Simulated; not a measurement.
# Br on Cr(110): change of the work function, part 2 of 5

How does Br on the longbridge site change the work function of Cr(110) as the layer fills?

Plane-wave DFT, PBE, built-in PAW (the session's first sound run).

So far, work function, upper face (eV): step 2 (the clean slab) 4.78.

## (3) The covered slab, k-mesh 7×7×1, coverage 0.25 ML

System of this step: Br/Cr(110). The cell holds 17 atoms: 16 Cr and 1 Br. Cell: a = 4.988 Å, b = 4.988 Å, c = 26.256 Å, α = 90.0°, β = 90.0°, γ = 70.5°. Vacuum lies along c.

The clean slab as it ended is repeated in the plane and the adsorbate is set on one face; the cell's size fixes the coverage, and the k-mesh shrinks with it to keep the sampling density about even. Adsorbate and upper layers relax, since the dipole depends on the height.

input.yaml

```yaml
crystal:
  lattice:
    - [4.0729350596, -2.88, 0.0]
    - [4.0729350596, 2.88, 0.0]
    - [0.0, 0.0, 26.256434786]
  atoms:
    - { symbol: Cr, position: [0.0, 0.0, 0.3427731173] }
    - { symbol: Cr, position: [0.25, 0.25, 0.4203338198] }
    - { symbol: Cr, position: [0.0, 0.0, 0.4968814865] }
    - { symbol: Cr, position: [0.25, 0.25, 0.5693640999] }
    - { symbol: Cr, position: [0.0, 0.5, 0.3427731173] }
    - { symbol: Cr, position: [0.25, 0.75, 0.4203338198] }
    - { symbol: Cr, position: [0.0, 0.5, 0.4968814865] }
    - { symbol: Cr, position: [0.25, 0.75, 0.5693640999] }
    - { symbol: Cr, position: [0.5, 0.0, 0.3427731173] }
    - { symbol: Cr, position: [0.75, 0.25, 0.4203338198] }
    - { symbol: Cr, position: [0.5, 0.0, 0.4968814865] }
    - { symbol: Cr, position: [0.75, 0.25, 0.5693640999] }
    - { symbol: Cr, position: [0.5, 0.5, 0.3427731173] }
    - { symbol: Cr, position: [0.75, 0.75, 0.4203338198] }
    - { symbol: Cr, position: [0.5, 0.5, 0.4968814865] }
    - { symbol: Cr, position: [0.75, 0.75, 0.5693640999] }
    - { symbol: Br, position: [0.0, 0.0, 0.6572268827] }
kpoints:
  mp_grid: { grid: [7, 7, 1] }
hamiltonian:
  xc: pbe
scf:
  occupations: { method: fermi_dirac, width: 0.1 }
  convergence: { dr2_threshold: 1.0e-08 }
efield:
  axis: 3
  dipole_correction: true
  ramp_position: 0.97
  ramp_width: 0.06
relax:
  f_tol: 0.02
  max_steps: 60
  constraints: [{ sites: [0, 1, 4, 5, 8, 9, 12, 13] }]
output:
  bader: true
  dos: { projected: true, e_range: [-8, 4] }
  write_potential: true
  write_density: true
  volumetric_format: npy
  elf: true
```

Started as:

```
$ dft run input.yaml --threads 4 --pin off --max-ram 12288MiB --backend cpu --events-out ev --progress --plain --runs-dir out
```

Numbers of over 12 decimals in the logs are rounded to 6 here.

Output:

```text
[...]
Crystal: 17 atoms, lattice volume = 615.979 Å³
Basis set: ecut = 420 eV, 12035 PW (Γ), exchange–correlation on 72×72×360 points (8 copies of the dense FFT grid, shifted against one another)
Bands: 139, of which v1, the nominal top of the filled ones, is band 116 counted from 1 (115 counted from 0)
Symmetry: 4 space group operations
[...]
k-points: 16 of 49
[...]
SCF iter   1: F=—  HF=-56819.834432 eV  |F-HF|=—  |Δ(HF+E_count)|=         —  Δρ=1.14e-2  dr2=6.17e0  ethr=1.77e-3  p=0.068 e·Å  D=2.01e-2 V/Å  ΔV_dip=-0.53 eV  dr2_dipole=1.35e0  V_vac-E_F(+/−)=3.91/4.44 eV  ⟨swp⟩=9.1  Hψ=10226  notcnv=0
[...]
SCF iter  12: F=-56819.702419 eV  HF=-56819.702419 eV  |F-HF|=1.60e-8  |Δ(HF+E_count)|=   3.29e-9  Δρ=8.14e-7  dr2=5.90e-9  ethr=4.33e-12  p=0.019 e·Å  D=5.45e-3 V/Å  ΔV_dip=-0.14 eV  dr2_dipole=4.50e-11  V_vac-E_F(+/−)=4.76/4.90 eV  ⟨swp⟩=9.6  Hψ=17887  notcnv=0
SCF 1 converged in 12 iterations: F = -56819.702419 eV  dr2 = 5.90e-9
[...]
relax step   1: F+E_penalty+E_count = -56819.70241911 eV  Δ(F+E_penalty+E_count) = +0.000e0 eV  max|allowed force component| = 1.370e0 eV/Å  Δτ_max = 0.0000 Å  (12 SCF iters, accepted)
[...]
SCF iter  11: F=-56819.914310 eV  HF=-56819.914310 eV  |F-HF|=2.81e-9  |Δ(HF+E_count)|=   1.72e-8  Δρ=5.57e-7  dr2=2.29e-9  ethr=4.33e-12  p=0.079 e·Å  D=2.32e-2 V/Å  ΔV_dip=-0.61 eV  dr2_dipole=7.55e-14  V_vac-E_F(+/−)=4.29/4.90 eV  ⟨swp⟩=11.4  Hψ=16482  notcnv=0
SCF 2 converged in 11 iterations: F = -56819.914310 eV  dr2 = 2.29e-9
relax step   2: F+E_penalty+E_count = -56819.91430989 eV  Δ(F+E_penalty+E_count) = -2.119e-1 eV  max|allowed force component| = 5.236e-1 eV/Å  Δτ_max = 0.1964 Å  (11 SCF iters, accepted)
SCF iter   1: F=—  HF=-56819.971823 eV  |F-HF|=—  |Δ(HF+E_count)|=         —  Δρ=4.13e-3  dr2=3.66e-1  ethr=6.42e-4  p=0.079 e·Å  D=2.32e-2 V/Å  ΔV_dip=-0.61 eV  dr2_dipole=1.18e-1  V_vac-E_F(+/−)=4.29/4.90 eV  ⟨swp⟩=4.9  Hψ=5406  notcnv=0
[...]
SCF iter  10: F=-56819.949166 eV  HF=-56819.949166 eV  |F-HF|=6.64e-9  |Δ(HF+E_count)|=   5.99e-8  Δρ=6.99e-7  dr2=3.80e-9  ethr=4.33e-12  p=0.111 e·Å  D=3.27e-2 V/Å  ΔV_dip=-0.86 eV  dr2_dipole=4.41e-11  V_vac-E_F(+/−)=4.05/4.91 eV  ⟨swp⟩=9.8  Hψ=17423  notcnv=0
SCF 3 converged in 10 iterations: F = -56819.949166 eV  dr2 = 3.80e-9
relax step   3: F+E_penalty+E_count = -56819.94916633 eV  Δ(F+E_penalty+E_count) = -3.486e-2 eV  max|allowed force component| = 2.134e-1 eV/Å  Δτ_max = 0.1348 Å  (10 SCF iters, accepted)
[...]
relax step   4: F+E_penalty+E_count = -56819.95484187 eV  Δ(F+E_penalty+E_count) = -5.676e-3 eV  max|allowed force component| = 4.811e-2 eV/Å  Δτ_max = 0.0281 Å  (9 SCF iters, accepted)
[...]
relax step   5: F+E_penalty+E_count = -56819.95566312 eV  Δ(F+E_penalty+E_count) = -8.212e-4 eV  max|allowed force component| = 3.102e-2 eV/Å  Δτ_max = 0.0100 Å  (8 SCF iters, accepted)
SCF iter   1: F=—  HF=-56819.955738 eV  |F-HF|=—  |Δ(HF+E_count)|=         —  Δρ=1.50e-4  dr2=1.71e-4  ethr=4.45e-7  p=0.107 e·Å  D=3.15e-2 V/Å  ΔV_dip=-0.83 eV  dr2_dipole=9.04e-7  V_vac-E_F(+/−)=4.08/4.91 eV  ⟨swp⟩=2.1  Hψ=3540  notcnv=0
[...]
SCF iter   7: F=-56819.955716 eV  HF=-56819.955716 eV  |F-HF|=3.78e-10  |Δ(HF+E_count)|=   5.03e-9  Δρ=3.54e-7  dr2=1.39e-9  ethr=4.33e-12  p=0.107 e·Å  D=3.15e-2 V/Å  ΔV_dip=-0.83 eV  dr2_dipole=1.57e-10  V_vac-E_F(+/−)=4.08/4.91 eV  ⟨swp⟩=9.1  Hψ=12573  notcnv=0
SCF 6 converged in 7 iterations: F = -56819.955716 eV  dr2 = 1.39e-9
relax step   6: F+E_penalty+E_count = -56819.95571610 eV  Δ(F+E_penalty+E_count) = -5.298e-5 eV  max|allowed force component| = 9.565e-3 eV/Å  Δτ_max = 0.0016 Å  (7 SCF iters, accepted)
NSCF: frozen V_eff on 16 k-points
[...]
WARN: The output density's exchange-correlation potential varies sharply where the density is thin. Do not read a vacuum level from v_tot or v_xc, or from such a field of the output density. On a cell that repeats whose density bears no net charge and no dipole along the vacuum's axis use v_es (v_loc + v_h of the components); under efield.dipole_correction with no amplitude use v_es + v_field, which holds any externa [...]
SCF converged after 7 iterations
Free energy (F): -56819.955716 eV
[...]
Internal energy: -56819.356848 eV  (E = F + TS)
E sigma→0 (E₀):  -56819.656282 eV
Entropy (-TS):   -0.598868 eV (-35.228 meV/atom)
Fermi energy:    3.269841 eV
Dipole field:    D = 0.031524 V/Å  (p = 0.107312 e·Å, saw-weighted, corrected)
Work function:   Φ+ = 4.0783 eV   Φ− = 4.9060 eV
[...]
--- Forces (eV/Å), atoms counted from 1 ---
  atom   1  Cr     0.00000000     0.00000000     0.59401544
  atom   2  Cr    -0.00459437     0.00000000    -0.77734802
  atom   3  Cr     0.00000000     0.00000000     0.00176622
  atom   4  Cr     0.00110704     0.00000000    -0.00080370
  atom   5  Cr    -0.00000000     0.00000000     0.73011024
  atom   6  Cr     0.00000000    -0.02817242    -0.58258153
  atom   7  Cr     0.00000000     0.00000000     0.00141020
  atom   8  Cr     0.00000000     0.00199665     0.00244951
  atom   9  Cr    -0.00000000     0.00000000     0.73011024
  atom  10  Cr     0.00000000     0.02817242    -0.58258153
  atom  11  Cr     0.00000000    -0.00000000     0.00141020
  atom  12  Cr     0.00000000    -0.00199665     0.00244951
  atom  13  Cr     0.00000000     0.00000000     0.66710958
  atom  14  Cr     0.00459437     0.00000000    -0.77734802
  atom  15  Cr     0.00000000     0.00000000    -0.00956542
  atom  16  Cr    -0.00110704     0.00000000    -0.00080370
  atom  17  Br     0.00000000     0.00000000     0.00016041
  max |Σ_I F_I| component: 4.04e-5 eV/Å
--- Band table (eV; the first three rows and the last of 16) ---
  k-point 0: bands = [... 112 lower, 3.6848, 3.7001, 3.8147, 3.9389, 3.9791, 3.9793, 4.0585, 4.1299, ... 19 higher]
  k-point 1: bands = [... 112 lower, 3.5104, 3.5893, 3.6315, 3.7068, 3.7640, 3.9337, 3.9874, 4.0199, ... 19 higher]
  k-point 2: bands = [... 112 lower, 3.0089, 3.0544, 3.1434, 3.4358, 3.7442, 3.7760, 3.8246, 3.8354, ... 19 higher]
  k-point 15: bands = [... 112 lower, 2.6961, 2.7555, 2.7914, 2.8600, 2.8687, 2.8837, 3.0564, 3.0881, ... 19 higher]
--- Relaxed structure (6 steps of the walk, 6 accepted, 0 SCFs on fresh bases) ---
  F+E_penalty+E_count = -56819.95571610 eV   max|allowed force component| = 9.565e-3 eV/Å
  atoms:
    - { symbol: Cr, position: [0.0, 0.0, 0.3427731173] }
    - { symbol: Cr, position: [0.25, 0.25, 0.420334] }
    - { symbol: Cr, position: [0.0, 0.0, 0.496133] }
    - { symbol: Cr, position: [0.252489, 0.252489, 0.571009] }
    - { symbol: Cr, position: [2.7755575615628914e-17, 0.5, 0.3427731173] }
    - { symbol: Cr, position: [0.25, 0.75, 0.420334] }
    - { symbol: Cr, position: [2.7755575615628914e-17, 0.5, 0.497589] }
    - { symbol: Cr, position: [0.255447, 0.744553, 0.569060] }
    - { symbol: Cr, position: [0.5, 2.7755575615628914e-17, 0.3427731173] }
    - { symbol: Cr, position: [0.75, 0.25, 0.420334] }
    - { symbol: Cr, position: [0.5, 2.7755575615628914e-17, 0.497589] }
    - { symbol: Cr, position: [0.744553, 0.255447, 0.569060] }
    - { symbol: Cr, position: [0.5, 0.5, 0.3427731173] }
    - { symbol: Cr, position: [0.750000, 0.750000, 0.420334] }
    - { symbol: Cr, position: [0.5, 0.5, 0.495559] }
    - { symbol: Cr, position: [0.747511, 0.747511, 0.571009] }
    - { symbol: Br, position: [0.0, 0.0, 0.645402] }
--- Bader charges: 17 sites ---
  site symbol  charge [e]  shift [e]
     0     Cr     -0.0356     0.0000
     1     Cr      0.0320     0.0000
     2     Cr      0.0401     0.0001
     3     Cr      0.0948     0.0006
     4     Cr     -0.0316     0.0000
     5     Cr      0.0249     0.0001
     6     Cr      0.0600     0.0001
     7     Cr      0.1021     0.0006
     8     Cr     -0.0316     0.0000
     9     Cr      0.0249     0.0001
    10     Cr      0.0600     0.0001
    11     Cr      0.1021     0.0006
    12     Cr     -0.0327     0.0000
    13     Cr      0.0320     0.0000
    14     Cr      0.0151     0.0007
    15     Cr      0.0949     0.0006
    16     Br     -0.5514     0.0004
  estimated error of the sums over rays = 9.6e-4 e
```

The job ended after 6.6 min (4 threads of Arm Neoverse V1, shared host; peak memory 2.6 GiB).

This run has no spin polarisation although its electron count is odd.

The steps of the relaxation:

```
step  energy less that of the first step (eV)  largest force component (eV/Å)
   1                                   0.0000                          1.3696
   2                                  -0.2119                          0.5236
   3                                  -0.2467                          0.2134
   4                                  -0.2524                          0.0481
   5                                  -0.2532                          0.0310
   6                                  -0.2533                          0.0096
```

Forces are held to the 4 operations that the run works with; a distortion that breaks them can't arise in this run.

The atoms that moved most (Å):

```
atom      dx      dy      dz  length
Br17   0.000   0.000  -0.310   0.310
 Cr4   0.020   0.000   0.043   0.048
Cr16  -0.020   0.000   0.043   0.048
Cr15   0.000   0.000  -0.035   0.035
Cr12   0.000   0.031  -0.008   0.032
 Cr8   0.000  -0.031  -0.008   0.032
 Cr3   0.000   0.000  -0.020   0.020
 Cr7   0.000   0.000   0.019   0.019
```

Final coordinates:

```xyz
17
Lattice="4.0729 -2.8800 0.0000 4.0729 2.8800 0.0000 0.0000 0.0000 26.2564" Properties=species:S:1:pos:R:3
Cr    0.0000    0.0000    9.0000
Cr    2.0365    0.0000   11.0365
Cr    0.0000    0.0000   13.0267
Cr    2.0567    0.0000   14.9927
Cr    2.0365    1.4400    9.0000
Cr    4.0729    1.4400   11.0365
Cr    2.0365    1.4400   13.0649
Cr    4.0729    1.4086   14.9415
Cr    2.0365   -1.4400    9.0000
Cr    4.0729   -1.4400   11.0365
Cr    2.0365   -1.4400   13.0649
Cr    4.0729   -1.4086   14.9415
Cr    4.0729    0.0000    9.0000
Cr    6.1094    0.0000   11.0365
Cr    4.0729    0.0000   13.0116
Cr    6.0891    0.0000   14.9927
Br    0.0000    0.0000   16.9460
```

Numbers from this step:

* energy at zero smearing: -56819.6563 eV
* work function, upper face: 4.078 eV
* work function, lower face: 4.906 eV
* dipole along the normal: 0.1073 e·Å
* step between the vacuum levels: -0.8277 eV

Running mean over 2.036 Å of the planar mean; the ramp of the sawtooth is left out. The electron's electrostatic potential energy less the Fermi level by z:

```
z (Å)  electron's electrostatic potential energy less the Fermi level (eV)
    4                                                                 4.91
    5                                                                 4.90
    6                                                                 4.81
    7                                                                 3.85
    8                                                                -3.32
    9                                                                -9.54
   10                                                                -9.80
   11                                                                -9.96
   12                                                                -10.3
   13                                                                -10.1
   14                                                                -10.9
   15                                                                -9.97
   16                                                                -5.84
   17                                                               -0.946
   18                                                                 1.88
   19                                                                 3.95
   20                                                                 4.07
   21                                                                 4.08
   22                                                                 4.08
   23                                                                 4.08
```

The density of states has structure finer than the step of the table below, so its rows give means over 0.2 eV, whole bins alone (the curve runs from -8 to 0.93 eV). Peaks (eV: height): -3.25: 34.4, -2.26: 48.8, -2.20: 40.4, -1.80: 39.5, -1.44: 37.2, -0.99: 36.3, 0.87: 49.4.

Density of states against energy, zero at the Fermi level; means over each step:

```
energy (eV)  density of states (states/eV a cell)
       -7.6                                     0
       -7.4                                 0.380
       -7.2                                 0.931
       -7.0                                 0.981
       -6.8                                  1.01
       -6.6                                  1.08
       -6.4                                  1.34
       -6.2                                  3.37
       -6.0                                  4.00
       -5.8                                  4.23
       -5.6                                  2.43
       -5.4                                  6.70
       -5.2                                  5.13
       -5.0                                  11.3
       -4.8                                  5.86
       -4.6                                  3.52
       -4.4                                  5.58
       -4.2                                  8.57
       -4.0                                  13.1
       -3.8                                  17.0
       -3.6                                  15.0
       -3.4                                  16.2
       -3.2                                  23.8
       -3.0                                  18.2
       -2.8                                  19.5
       -2.6                                  14.7
       -2.4                                  18.1
       -2.2                                  34.5
       -2.0                                  27.4
       -1.8                                  31.2
       -1.6                                  25.8
       -1.4                                  30.0
       -1.2                                  26.2
       -1.0                                  29.9
       -0.8                                  22.3
       -0.6                                  13.1
       -0.4                                  14.3
       -0.2                                  16.8
        0.0                                  17.2
        0.2                                  21.0
        0.4                                  28.0
        0.6                                  31.8
        0.8                                  39.8
```

Projected DOS per atom over height of the atomic layer and energy from the Fermi level. Layers: Cr4 Cr4 Cr4 Cr4 Br from below.

Ten even steps from '0' (0.00 states/eV) to '9' (4.34 states/eV), each cell a mean:
```
55550
43330
31120
31120
52240
53340
43340
35430
12310
22220
23321
13310
01200
00001
00009
00006
00003
00002
00000
00000
00000
00000
```
Columns: height of the atomic layer (Å) from 9 to 16.9; rows upwards: energy from the Fermi level (eV) from -7.96 to 0.945.

Valence density in the ca plane at fractional y = 0.000, with atoms of Cr and Br within 0.2 Å of it. It is the smooth field of the valence electrons, not physical close to the nuclei.

Ten steps, logarithmic in the rise over the least value, from '0' (0 e/Å³) to '9' (19 e/Å³), each cell a mean:
```
26897321112258973221123433431000000000000000
13554222222235542222112344321000000000000000
11222112222222222222211222210000000000000000
11222112222122222222211111000000000000000000
13564222222235642222111000000000000000000000
26897321112258974221110000000000000000000000
26997321112258984221110000000000000000000000
14775222222247763222111000000000000000000000
12342212222223432222211000000000000000000000
11222112222122222222211111100000000000000000
12342212222223432222112333310000000000000000
14775222222247763221123444431000000000000000
26997321112269984211123422431000000000000000
```
Columns run along c (16.0 Å, from fractional 0.30 to 0.91 of the cell), rows up along a (5.0 Å). Atoms in or near the plane, at fractional coordinates: Cr at (0.34, 0.00), Cr at (0.50, 0.00), Cr at (0.34, 0.50), Cr at (0.50, 0.50), Br at (0.65, 0.00).

ELF in the ca plane at fractional y = 0.000, with atoms of Cr and Br within 0.2 Å of it. It is the smooth field of the valence electrons, not physical close to the nuclei.

Ten even steps from '0' (0.00) to '9' (0.93), each cell a mean:
```
15896234344248972343247611698631000000000000
12452243234324532333236888997520000000000000
33222443334432224433224788875310000000000000
33222443334432223433332345542100000000000000
12453243234324532333332111110000000000000000
15896234344238972344443200000000000000000000
16997234444249983244444200000000000000000000
03774244334226752343343110000000000000000000
22332343234422322433332223321000000000000000
43323443334542234433323577764210000000000000
22332343234422222433225899987420000000000000
03774244334236752343237854898531000000000000
16997234444259983343248500498631000000000000
```
Columns run along c (16.0 Å, from fractional 0.30 to 0.91 of the cell), rows up along a (5.0 Å). Atoms in or near the plane, at fractional coordinates: Cr at (0.34, 0.00), Cr at (0.50, 0.00), Cr at (0.34, 0.50), Cr at (0.50, 0.50), Br at (0.65, 0.00).

Electrostatic potential energy in the ca plane at fractional y = 0.000, with atoms of Cr and Br within 0.2 Å of it. With pseudopotentials it is smooth inside the atoms' cores, unlike the true potential.

Ten even steps from '0' (-38 eV) to '9' (8 eV), each cell a mean:
```
62001589888720004898886000058999999999999999
85324788888863247888888511489999999999999999
98778998888987788988888877899999999999999999
98778998888987778988889999999999999999999999
85224788888863237888899999999999999999999999
62001589889730004899999999999999999999999999
61000589999720003899999999999999999999999999
73102688888841015888899999999999999999999999
87556898888875568888889999999999999999999999
98888998888988889988889988999999999999999999
87556898888875568888888754689999999999999999
73002688888841016888887200169999999999999999
61000489998720004899886000048999999999999999
```
Columns run along c (16.0 Å, from fractional 0.30 to 0.91 of the cell; values clipped at the 3rd and 97th percentile), rows up along a (5.0 Å). Atoms in or near the plane, at fractional coordinates: Cr at (0.34, 0.00), Cr at (0.50, 0.00), Cr at (0.34, 0.50), Cr at (0.50, 0.50), Br at (0.65, 0.00).

The relaxation took 6 steps and lowered the energy by 0.25 eV; the largest force on the free atoms ends at 0.0096 eV/Å.

By hand: a sheet of dipoles makes a step −p/(ε₀A) in the electron's potential. With e/ε₀ = 180.95 V·Å, p = 0.1073 e·Å and A = 23.46 Å², that is −180.95 × (0.1073) / 23.46 = -0.828 eV, and the two vacuum levels of the run differ by -0.828 eV.

The covered face has 4.08 eV, -0.70 eV against the clean one; the bare back face has moved by -0.01 eV, a measure of how thin the slab is.

[end of part 2 of 5]

[Logs are printed without paths, hosts, clocks, repeated set-up lines and the standing remarks that a program may print on its own settings, such as how far it seeks lower states.]

[Hosts, paths, dates, database ids (printed as entryN), source tags and the programs' standing remarks are cut or masked in the printed files.]

[Maps of the electrostatic potential energy from the program leave out the sawtooth potential of an applied field or a dipole correction, so their vacuum need not be flat; planar profiles and work functions include it.]
